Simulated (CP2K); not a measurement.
# Near-edge X-ray absorption of 2-chloropyrimidine by TDDFT

Aim: the absorption lines of gas-phase 2-chloropyrimidine (Cl L₂,₃ edge), atom by atom, and how they depend on functional, basis and the core-level correction.

Program: CP2K 2026.2. Level of theory: linear-response TDDFT with core-valence separation, all-electron GAPW. Results are calculated unless marked as measured.

**1. The structure**

Bond lengths: Cl1–C2 1.706 Å, C2–N3 1.341 Å, N3–C4 1.345 Å, C4–C5 1.377 Å, C5–C6 1.377 Å, C2–N7 1.341 Å, C6–N7 1.345 Å, C4–H8 1.087 Å, C5–H9 1.081 Å, C6–H10 1.087 Å. Angles: Cl1–C2–N3 116.5°, Cl1–C2–N7 116.5°, N3–C2–N7 127.0°, C2–N3–C4 115.1°, N3–C4–C5 123.5°, N3–C4–H8 115.3°, C5–C4–H8 121.2°, C4–C5–C6 115.8°, C4–C5–H9 122.1°, C6–C5–H9 122.1°, C5–C6–N7 123.5°, C5–C6–H10 121.1°, N7–C6–H10 115.3°, C2–N7–C6 115.1°.

**2. Relaxing the start structure**

The start structure is a rough guess, built from the bonding pattern.

run.inp

```
&GLOBAL
  PROJECT mol
  RUN_TYPE GEO_OPT
  PRINT_LEVEL LOW
  PREFERRED_DIAG_LIBRARY SCALAPACK
&END GLOBAL
&MOTION
  &GEO_OPT
    OPTIMIZER BFGS
    MAX_ITER 60
    MAX_FORCE 6.0E-4
    MAX_DR 6.0E-3
    RMS_DR 3.0E-3
  &END GEO_OPT
&END MOTION
&FORCE_EVAL
  &DFT
    BASIS_SET_FILE_NAME BASIS_MOLOPT_UZH
    POTENTIAL_FILE_NAME POTENTIAL_UZH
    CHARGE 0
    &MGRID
      CUTOFF 320
      REL_CUTOFF 40
    &END MGRID
    &SCF
      EPS_SCF 1.0E-6
      MAX_SCF 60
    &END SCF
    &XC
      &XC_FUNCTIONAL PBE
      &END XC_FUNCTIONAL
    &END XC
  &END DFT
  &SUBSYS
    &CELL
      ABC 13 13 13
      PERIODIC XYZ
    &END CELL
    &TOPOLOGY
      &CENTER_COORDINATES
      &END CENTER_COORDINATES
    &END TOPOLOGY
    &COORD
      Cl    3.158600   -0.302800   -0.005900
      C     1.460000   -0.140000   -0.002700
      N     0.976900    1.083200    0.259100
      C    -0.364300    1.179000    0.254400
      C    -1.201900    0.115200    0.002300
      C    -0.582600   -1.088200   -0.252600
      N     0.752400   -1.249000   -0.262400
      H    -0.760400    2.168400    0.466100
      H    -2.278400    0.218400    0.004300
      H    -1.160300   -1.984200   -0.462500
    &END COORD
    &KIND Cl
      BASIS_SET TZV2P-MOLOPT-PBE-GTH-q7
      POTENTIAL GTH-PBE-q7
    &END KIND
    &KIND C
      BASIS_SET TZV2P-MOLOPT-PBE-GTH-q4
      POTENTIAL GTH-PBE-q4
    &END KIND
    &KIND N
      BASIS_SET TZV2P-MOLOPT-PBE-GTH-q5
      POTENTIAL GTH-PBE-q5
    &END KIND
    &KIND H
      BASIS_SET TZV2P-MOLOPT-PBE-GTH-q1
      POTENTIAL GTH-PBE-q1
    &END KIND
  &END SUBSYS
&END FORCE_EVAL
```

Command:

```bash
> OMP_NUM_THREADS=2 cp2k.psmp -i run.inp -o run.out
```

Numbers of over 12 decimals in the logs are rounded to 6 here.

What it wrote:

```text
 [... set-up and first SCF ...]
    16 DIIS/Diag.  0.85E-06    2.1     0.00000093       -59.3841707472 -8.04E-12
  *** SCF run converged in    16 steps ***
  Electronic density on regular grids:        -35.9999999999        0.0000000001
  Core density on regular grids:               35.9999999974       -0.0000000026
  Total charge density on r-space grids:       -0.0000000025
  Total charge density g-space grids:          -0.0000000025
  Overlap energy of the core charge distribution:               2.08489e-06
[...]
Total charge density on r-space grids:       -0.0000000023
  Total charge density g-space grids:          -0.0000000023
  Overlap energy of the core charge distribution:               1.70322e-06
  Self energy of the core charge distribution:               -140.942476
  Core Hamiltonian energy:                                     40.335121
  Hartree energy:                                              57.152554
  Exchange-correlation energy:                                -15.930713
  Total energy:                                               -59.385512
 ENERGY| Total FORCE_EVAL ( QS ) energy [hartree]            -59.385512
```

Wall time 3.3 min (2 threads of Arm Neoverse N1, shared host); peak memory 1.2 GiB; 5.6 min of CPU time.

The optimisation converged. Bond lengths (Å): Cl1–C2 1.743, C2–N3 1.336, C2–N7 1.336, N3–C4 1.345, C4–C5 1.395, C5–C6 1.395, C6–N7 1.344, C–H 1.088 to 1.093.

**3. Cl L₂,₃ edge, PBEh(45%), aug-pc-1**

One atom of each bonding pattern is excited: Cl1 (bonded to C).

run.inp

```
&GLOBAL
  PROJECT mol
  RUN_TYPE ENERGY
  PRINT_LEVEL LOW
  PREFERRED_DIAG_LIBRARY SCALAPACK
&END GLOBAL
&FORCE_EVAL
  &DFT
    BASIS_SET_FILE_NAME EMSL_BASIS_SETS
    POTENTIAL_FILE_NAME POTENTIAL
    AUTO_BASIS RI_XAS MEDIUM
    CHARGE 0
    &MGRID
      CUTOFF 300
      REL_CUTOFF 50
      NGRIDS 5
    &END MGRID
    &QS
      METHOD GAPW
    &END QS
    &POISSON
      PERIODIC NONE
      PSOLVER WAVELET
    &END POISSON
    &SCF
      SCF_GUESS ATOMIC
      EPS_SCF 1.0E-07
      MAX_SCF 60
    &END SCF
    &RELATIVISTIC
      METHOD ZORA
      ZORA_TYPE MP
      TRANSFORMATION ATOM
    &END RELATIVISTIC
    &XC
      &XC_FUNCTIONAL
        &HYB_GGA_XC_PBEH
          _BETA 0.45
        &END HYB_GGA_XC_PBEH
      &END XC_FUNCTIONAL
      &HF
        FRACTION 0.45
        &MEMORY
          MAX_MEMORY 4800
        &END MEMORY
      &END HF
    &END XC
    &XAS_TDP
      &DONOR_STATES
        DEFINE_EXCITED BY_INDEX
        ATOM_LIST 1
        STATE_TYPES 2p
        N_SEARCH 11
        LOCALIZE
      &END DONOR_STATES
      TAMM_DANCOFF T
      N_EXCITED 16
      EXCITATIONS RCS_SINGLET
      EXCITATIONS RCS_TRIPLET
      SOC
      GRID Cl 150 200
      &KERNEL
        RI_REGION 3
        &XC_FUNCTIONAL
          &HYB_GGA_XC_PBEH
            _BETA 0.45
          &END HYB_GGA_XC_PBEH
        &END XC_FUNCTIONAL
        &EXACT_EXCHANGE
          FRACTION 0.45
        &END EXACT_EXCHANGE
      &END KERNEL
    &END XAS_TDP
    &LOCALIZE
    &END LOCALIZE
  &END DFT
  &SUBSYS
    &CELL
      ABC 14 14 14
      PERIODIC NONE
    &END CELL
    &TOPOLOGY
      &CENTER_COORDINATES
      &END CENTER_COORDINATES
    &END TOPOLOGY
    &COORD
      Cl    3.177180   -0.305062   -0.006850
      C     1.442186   -0.139438   -0.000620
      N     0.979435    1.085110    0.267022
      C    -0.360727    1.196982    0.262265
      C    -1.202594    0.115665    0.001528
      C    -0.583280   -1.106512   -0.259881
      N     0.753194   -1.252868   -0.266972
      H    -0.756555    2.193007    0.474225
      H    -2.285706    0.220764    0.001546
      H    -1.163132   -2.007648   -0.472264
    &END COORD
    &KIND Cl
      BASIS_SET aug-pc-1
      POTENTIAL ALL
    &END KIND
    &KIND C
      BASIS_SET aug-pc-1
      POTENTIAL ALL
    &END KIND
    &KIND N
      BASIS_SET aug-pc-1
      POTENTIAL ALL
    &END KIND
    &KIND H
      BASIS_SET aug-pc-1
      POTENTIAL ALL
    &END KIND
  &END SUBSYS
&END FORCE_EVAL
```

What it wrote:

```text
[banner, memory and clock lines left out]
 [... set-up lines ...]
 [... banner ...]
 TOTAL NUMBERS AND MAXIMUM NUMBERS
  Total number of            - Atomic kinds:                                   4
                             - Atoms:                                         10
                             - Shell sets:                                    71
                             - Shells:                                        80
                             - Primitive Cartesian functions:                134
                             - Cartesian basis functions:                    206
                             - Spherical basis functions:                    192
  Maximum angular momentum of the orbital basis functions:                     2
 SCF PARAMETERS         Density guess:                                    ATOMIC
                        max_scf:                                              60
                        max_scf_history:                                       0
                        max_diis:                                              4
                        eps_scf:                                        1.00E-07
                        eps_scf_history:                                0.00E+00
                        eps_diis:                                       1.00E-01
                        eps_eigval:                                     1.00E-05
                        level_shift [a.u.]:                             0.000000
                        Mixing method:                           DIRECT_P_MIXING
                        No outer SCF
 Extrapolation method: initial_guess
 Number of electrons:                                                         58
 Number of occupied orbitals:                                                 29
 Number of molecular orbitals:                                                29
 Number of orbital functions:                                                192
 Number of independent orbital functions:                                    192
 SCF WAVEFUNCTION OPTIMIZATION
  Step     Update method      Time    Convergence         Total energy    Change
     1 P_Mix/Diag. 0.40E+00   25.7     0.89924880      -727.7507224013 -7.28E+02
     2 P_Mix/Diag. 0.40E+00    5.8     0.56542138      -726.6819850274  1.07E+00
     3 P_Mix/Diag. 0.40E+00    6.0     0.38883391      -726.1853124458  4.97E-01
     4 P_Mix/Diag. 0.40E+00    5.9     0.26926584      -725.9416907038  2.44E-01
     5 P_Mix/Diag. 0.40E+00    6.0     0.18542887      -725.8156933588  1.26E-01
     6 P_Mix/Diag. 0.40E+00    5.9     0.12674680      -725.7475908720  6.81E-02
     7 P_Mix/Diag. 0.40E+00    5.8     0.08606640      -725.7095258808  3.81E-02
     8 DIIS/Diag.  0.20E-02    6.0     0.07042214      -725.6877362253  2.18E-02
     9 DIIS/Diag.  0.20E-03    5.9     0.00031771      -725.6566621797  3.11E-02
    10 DIIS/Diag.  0.12E-03    5.8     0.00058622      -725.6566622870 -1.07E-07
    11 DIIS/Diag.  0.95E-04    5.8     0.00039895      -725.6566623477 -6.07E-08
    12 DIIS/Diag.  0.11E-04    5.9     0.00002828      -725.6566623801 -3.23E-08
    13 DIIS/Diag.  0.47E-05    5.8     0.00000392      -725.6566623804 -3.29E-10
    14 DIIS/Diag.  0.27E-05    5.8     0.00000260      -725.6566623805 -5.23E-11
    15 DIIS/Diag.  0.14E-05    5.7     0.00000096      -725.6566623805 -6.03E-12
    16 DIIS/Diag.  0.30E-06    5.8     0.00000021      -725.6566623805 -2.84E-12
    17 DIIS/Diag.  0.24E-06    5.7     0.00000013      -725.6566623805  1.14E-13
    18 DIIS/Diag.  0.36E-07    5.8     0.00000002      -725.6566623805  3.41E-13
  *** SCF run converged in    18 steps ***
  Electronic density on regular grids:        -40.2810400089       17.7189599911
  Core density on regular grids:               58.0000000000       -0.0000000000
  Hard and soft densities (Lebedev):         -331.9263677741     -314.2074072936
  Total Rho_soft + Rho1_hard - Rho1_soft      -58.0000004894
  Total charge density (r-space):              -0.0000004894
  Total Rho_soft + Rho0_soft (g-space):        -0.0000010646
  Overlap energy of the core charge distribution:               6.59788e-06
  Self energy of the core charge distribution:               -415.123988
  Core Hamiltonian energy:                                   -310.563335
  Hartree energy:                                             135.581873
  Exchange-correlation energy:                                -11.591653
  Hartree-Fock Exchange energy:                               -28.116466
  GAPW| Exc from hard and soft atomic rho1:                   -24.717003
  GAPW| local Eh = 1 center integrals:                        -71.126095
  Total energy:                                              -725.656662
  !===========================================================================!
  !                              XAS TDP                                      !
  !    Starting TDDFPT driven X-rays absorption spectroscopy calculations     !
  !===========================================================================!
  # Create and initialize the XAS_TDP environment
 LOCALIZE| The spread relative to a set of orbitals is computed
 LOCALIZE| Orbitals to be localized: Those with index between          1 and       11
 LOCALIZE| Spread defined by the Berry phase operator
 LOCALIZE| Optimal unitary transformation generated by Jacobi algorithm
  XAS_TDP| Reference calculation: Restricted Closed-Shell Kohn-Sham
  XAS_TDP| Tamm-Dancoff Approximation (TDA): On
  XAS_TDP| Transition Dipole Representation: VELOCITY
  XAS_TDP| EPS_PGF_XAS: 1.0E-05 (= EPS_PGF_ORB)
  XAS_TDP| EPS_FILTER: 1.0E-10
  XAS_TDP| Radial Grid(s) Info: Kind,  na,  nr
                                  Cl, 150, 200
  XAS_TDP| RI Region's Radius:  3.00 Ang
  XAS_TDP| XC Kernel Functional(s) used for the kernel:
 [... set-up lines ...]
  XAS_TDP| Exact Exchange Kernel: Yes
  EXACT_EXCHANGE| Scale: 0.450
  EXACT_EXCHANGE| Potential : Coulomb
  EXACT_EXCHANGE| EPS_SCREENING: 1.0E-08
  XAS_TDP| Overlap matrix occupation:  1.00
  # Localizing core orbitals for better identification
    Spread Functional     sum_in -w_i ln(|z_in|^2)    sum_in w_i(1-|z_in|^2)
                          sum_in w_i(1-|z_in|^2)/n
    Initial Spread (Berry) :                11.8124172841       10.5504507052
                                             0.9591318823
    Localization by iterative Jacobi rotation
    Localization  for spin   1 converged in   3444 iterations
    Spread Functional     sum_in -w_i ln(|z_in|^2)    sum_in w_i(1-|z_in|^2)
                          sum_in w_i(1-|z_in|^2)/n
    Total Spread (Berry) :                   1.2214514324        1.2199199479
                                             0.1109018134
  # Diagonalize localized MOs wrt the KS matrix in the subspace of each excited
    atom for better donor state identification.
  # Assign the relevant subset of the   11  lowest energy MOs to excited atoms
                    Associated    Associated        Distance to   MO spread (Ang^2)
  Spin  MO index    atom index     atom kind    MO center (Ang)   -w_i ln(|z_ij|^2)
     1         1             1            Cl          1.942E-06           3.131E-03
     1         8             1            Cl          1.505E-03           6.536E-02
     1         9             1            Cl          1.409E-03           5.756E-02
     1        10             1            Cl          1.822E-05           5.747E-02
     1        11             1            Cl          1.716E-05           5.744E-02
  # Integrating the xc kernel on the atomic grids ...
      Excited atom, natoms in RI_REGION:
                 1                    4
  # Computing the RI 3-center Coulomb integrals ...
  # Computing the RI 3-center Exchange integrals for batch    1(/   1) of 1 atoms of kind: Cl
  # Start of calculations for donor state of type 2p for atom   1 of kind Cl
    The following localized MO(s) have been associated with the donor state(s)
    based on the overlap with the components of a minimal STO basis:
                                             Spin   MO index     overlap(sum)
                                                1          9          1.28229
                                                1         10          1.21058
                                                1         11          1.08994
    The next best overlap for spin 1 is 0.00641 for MO with index    8
    Mulliken population analysis retricted to the associated MO(s) yields:
                                                  Spin  MO index     charge
                                                     1         9      1.000
                                                     1        10      1.000
                                                     1        11      1.001
    Calculations done:
    First singlet XAS excitation energy (eV):                199.970539
    First triplet XAS excitation energy (eV):                199.728240
    First SOC XAS excitation energy (eV):                    199.211915
  !===========================================================================!
  !     End of TDDFPT driven X-rays absorption spectroscopy calculations      !
  !===========================================================================!
 ENERGY| Total FORCE_EVAL ( QS ) energy [hartree]           -725.656662
```

Elapsed: 2.3 min, on 2 threads; peak memory 2.2 GiB; 4 min of CPU time.

192 basis functions. The leading line of an atom is its first one with 35 % of the strongest within 2.5 eV of its lowest line over the strength cut. The first lines with a strength over 0.0003, states within 0.01 eV together:

| atom | energy (eV) | states | strength, one atom |
| --- | --- | --- | --- |
| Cl1 (bonded to C) | 199.37 | 2 | 0.0074 |
|  | 200.07 | 1 | 0.0003 |
|  | 200.89 | 2 | 0.0050 |
|  | 201.90 | 2 | 0.0007 |
|  | 202.02 | 3 | 0.0004 |
|  | 202.06 | 1 | 0.0014 |
|  | 202.67 | 1 | 0.0005 |

Broadened with Gaussians of full width 0.5 eV, alike atoms added (oscillator strength per eV; rows of zeros left out):

| E (eV) | sum |
| --- | --- |
| 199.00 | 0.003 |
| 199.25 | 0.012 |
| 199.50 | 0.012 |
| 199.75 | 0.003 |
| 200.00 | 0.002 |
| 200.25 | 0.001 |
| 200.50 | 0.002 |
| 200.75 | 0.008 |
| 201.00 | 0.008 |
| 201.25 | 0.002 |
| 201.50 | 0.001 |
| 201.75 | 0.003 |
| 202.00 | 0.005 |
| 202.25 | 0.003 |
| 202.50 | 0.001 |
| 202.75 | 0.001 |
| 203.00 | 0.001 |
| 203.25 | 0.002 |
| 203.50 | 0.004 |
| 203.75 | 0.003 |
| 204.00 | 0.002 |
| 204.25 | 0.002 |
| 204.50 | 0.002 |
| 204.75 | 0.001 |
| 205.00 | 0.001 |
| 205.25 | 0.001 |
| 205.50 | 0.001 |
| 205.75 | 0.001 |

**4. GW2X correction, Cl L₂,₃ edge**

Changed: GW2X switched on. The orbitals of the earlier run with this functional and basis are copied in, so most of the SCF is skipped.

run.inp, as its differences from that of step 3:

```diff
@@ -25,3 +25,3 @@
     &SCF
-      SCF_GUESS ATOMIC
+      SCF_GUESS RESTART
       EPS_SCF 1.0E-07
@@ -72,2 +72,4 @@
       &END KERNEL
+      &GW2X
+      &END GW2X
     &END XAS_TDP
```

What it wrote:

```text
 [... SCF ...]
 Total energy:                                              -725.656662
 [...]
  # Start of calculations for donor state of type 2p for atom   1 of kind Cl
    The following localized MO(s) have been associated with the donor state(s)
    based on the overlap with the components of a minimal STO basis:
                                             Spin   MO index     overlap(sum)
                                                1          9          1.28229
                                                1         10          1.21058
                                                1         11          1.08994
    The next best overlap for spin 1 is 0.00641 for MO with index    8
    Mulliken population analysis retricted to the associated MO(s) yields:
                                                  Spin  MO index     charge
                                                     1         9      1.000
                                                     1        10      1.000
                                                     1        11      1.001
    - GW2X correction for donor MO with spin  1 and MO index    9:
                             iteration                convergence (eV)
                                     1                        9.913793
                                     2                        1.080637
                                     3                        0.005964
      Final GW2X shift for this donor MO (eV):   3.580292
    - GW2X correction for donor MO with spin  1 and MO index   10:
                             iteration                convergence (eV)
                                     1                        9.966194
[...]
Final GW2X shift for this donor MO (eV):   3.651635
    - GW2X correction for donor MO with spin  1 and MO index   11:
                             iteration                convergence (eV)
[...]
2                        1.097934
                                     3                        0.006171
      Final GW2X shift for this donor MO (eV):   3.673071
    Calculations done:
    First singlet XAS excitation energy (eV):                203.643609
    First triplet XAS excitation energy (eV):                203.337528
    First SOC XAS excitation energy (eV):                    202.834967
    Ionization potentials for XPS (GW2X + SOC):              208.605785
                                                             207.160482
                                                             207.033202
  !===========================================================================!
  !     End of TDDFPT driven X-rays absorption spectroscopy calculations      !
  !===========================================================================!
 ENERGY| Total FORCE_EVAL ( QS ) energy [hartree]           -723.712576
```

Elapsed: 46 s, on 2 threads; peak memory 2.4 GiB; 77 s of CPU time.

The closing ENERGY line (-723.713 Ha) differs from the SCF total energy (-725.657 Ha); it is printed after the GW2X step and isn't used here.

The lowest line over the strength cut lies at 203.02 eV, against 199.37 eV (PBEh(45%), aug-pc-1).

Core ionisation energies at this level: Cl1 207.03/207.16/208.61 eV; the 2p½ level lies 1.51 eV above the 2p3/2 pair.

[end of part 1 of 2]

[Banner, clock and machine lines of the logs are left out without a mark of their own.]

[Logs are printed without paths, hosts, clocks, repeated set-up lines and the standing remarks that a program may print on its own settings, such as how far it seeks lower states.]

[Hosts, paths, dates, database ids (printed as entryN), source tags and the programs' standing remarks are cut or masked in the printed files.]
